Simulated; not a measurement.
# How does a perpendicular field change the gap of a stack? 1T-CaCl2 bilayer, AA; H-type WS2 3 layers, AA'; and others

A field along the normal shifts the electron levels of the layers of a stack against each other, which can narrow the gap. How much does it do so in these stacks?

How it was computed: unnamed code, plane waves with PAW datasets (the program's set soft_2), functional as listed. Cell and atoms are relaxed without field and then held; the field is the one outside the slab, along the direction from the lower to the upper layer, with a dipole correction. It raises electron energies on the upper side; 18 Å of vacuum. The vacuum step is the upper level less the lower, without field. Each gap is the smaller of those found on the symmetry path and on the k-mesh.

Results:

| stack | functional | outer atoms apart (Å) | vacuum step (eV) | gap, no field (eV) | largest field (V/Å) | gap there (eV) | mean slope (eV per V/Å) |
| --- | --- | --- | --- | --- | --- | --- | --- |
| 1T-CaCl2 bilayer, AA | PBE-D3(BJ) | 8.6 | 0.00 | 5.53 | 0.3 | 5.06 | −1.57 |
| blue phosphorene 3 layers, AA' | PBE-D3(BJ) | 11.6 | 0.00 | 1.26 | 0.4 | 0.67 | −1.49 |
| 1T-CdCl2 bilayer, AA | PBE-D3(BJ) | 8.8 | 0.00 | 3.76 | 0.3 | 3.34 | −1.40 |
| Ti2CO2 MXene bilayer, AB | r2SCAN-D4 | 11.9 | 0.00 | 0.52 | 0.25 | 0.19 | −1.32 |
| 1T-CaI2 bilayer, AB | LDA | 10.3 | 0.00 | 3.40 | 0.3 | 3.00 | −1.32 |
| H-type MoS2 3 layers, ABA | PBE-D3(BJ) | 15.2 | 0.00 | 1.00 | 0.4 | 0.71 | −0.71 |
| H-type WS2 3 layers, AA' | PBE-D3(BJ) | 15.3 | 0.00 | 1.13 | 0.3 | 0.96 | −0.58 |

What this shows: The mean slope runs from −1.57 (1T-CaCl2 bilayer, AA) to −0.58 eV per V/Å (H-type WS2 3 layers, AA'). The gap changes in every stack. Unscreened, electron energies at the outer atoms would part by the field times their distance, 8.6 eV per V/Å for 1T-CaCl2 bilayer, AA; its mean slope is 18 % of that, as the stack screens the field and band edges need not sit on the outer layers.

Caveats: The change need not be linear, and the largest fields differ between rows. Functionals are mixed. Spin-orbit coupling is left out; slopes are formed before rounding. Magnetic stacks, RPBE runs, gaps under 0.3 eV, affinities under 2.5 eV (where a strong field can spill charge into the vacuum) and elements from Hg on are not in this series. The table is a selection: not every member that was run is listed.

Wall times in the study that this comes from, which may hold more runs than are used here, on shared hosts:

| run | level | formula | atoms | k-mesh | cutoff | hardware | runs | wall time |
| --- | --- | --- | --- | --- | --- | --- | --- | --- |
| cell relaxation | PBE-D3(BJ) | CaCl2; CdCl2 | 6 | 12×12×1 | 420 eV | 2 threads of Intel Xeon at 2.50GHz (Skylake/Cascade Lake) | 2 | 4.1 to 5.3 min each |
| SCF, bands and DOS | PBE-D3(BJ) | CaCl2; CdCl2 | 6 | 12×12×1 | 420 eV | 2 threads of Intel Xeon at 2.50GHz (Skylake/Cascade Lake) | 2 | 46 to 50 s each |
| SCF and bands | PBE-D3(BJ) | CaCl2; CdCl2 | 6 | 12×12×1 | 420 eV | 2 threads of Intel Xeon at 2.50GHz (Skylake/Cascade Lake) | 8 | 46 to 57 s each |
| cell relaxation | PBE-D3(BJ) | P | 6 | 12×12×1 | 420 eV | 2 threads of AMD EPYC (Zen 3) | 1 | 1.9 min |
| SCF, bands and DOS | PBE-D3(BJ) | P | 6 | 18×18×1 | 420 eV | 2 threads of AMD EPYC (Zen 3) | 1 | 35 s |
| SCF and bands | PBE-D3(BJ) | P | 6 | 18×18×1 | 420 eV | 2 threads of AMD EPYC (Zen 3) | 10 | 35 to 43 s each |
| cell relaxation | r2SCAN-D4 | Ti2CO2 | 10 | 12×12×1 | 500 eV | 4 threads of Arm Neoverse V1 | 1 | 2.2 min |
| SCF, bands and DOS | r2SCAN-D4 | Ti2CO2 | 10 | 18×18×1 | 500 eV | 4 threads of Arm Neoverse V1 | 2 | 83 to 89 s each |
| SCF and bands | r2SCAN-D4 | Ti2CO2 | 10 | 18×18×1 | 500 eV | 4 threads of Arm Neoverse V1 | 4 | 58 to 62 s each |
| cell relaxation | LDA | CaI2 | 6 | 12×12×1 | 420 eV | 4 threads of Arm Neoverse V1 | 1 | 2.1 min |
| SCF, bands and DOS | LDA | CaI2 | 6 | 12×12×1 | 420 eV | 4 threads of Arm Neoverse V1 | 2 | 44 to 48 s each |
| SCF and bands | LDA | CaI2 | 6 | 12×12×1 | 420 eV | 4 threads of Arm Neoverse V1 | 4 | 37 to 42 s each |
| relaxation of atoms | LDA | CaI2 | 6 | 12×12×1 | 420 eV | 4 threads of Arm Neoverse V1 | 2 | 54 s each |
| cell relaxation | PBE-D3(BJ) | MoS2 | 9 | 12×12×1 | 420 eV | 4 threads of Arm Neoverse V1 | 1 | 98 s |
| SCF, bands and DOS | PBE-D3(BJ) | MoS2 | 9 | 18×18×1 | 420 eV | 4 threads of Arm Neoverse V1 | 1 | 27 s |
| SCF and bands | PBE-D3(BJ) | MoS2 | 9 | 18×18×1 | 420 eV | 4 threads of Arm Neoverse V1 | 10 | 29 to 31 s each |
| cell relaxation | PBE-D3(BJ) | WS2 | 9 | 12×12×1 | 420 eV | 4 threads of Intel Xeon at 2.50GHz (Skylake/Cascade Lake) | 1 | 5.5 min |
| SCF, bands and DOS | PBE-D3(BJ) | WS2 | 9 | 18×18×1 | 420 eV | 4 threads of Intel Xeon at 2.50GHz (Skylake/Cascade Lake) | 1 | 58 s |
| SCF and bands | PBE-D3(BJ) | WS2 | 9 | 18×18×1 | 420 eV | 4 threads of Intel Xeon at 2.50GHz (Skylake/Cascade Lake) | 4 | 55 to 60 s each |
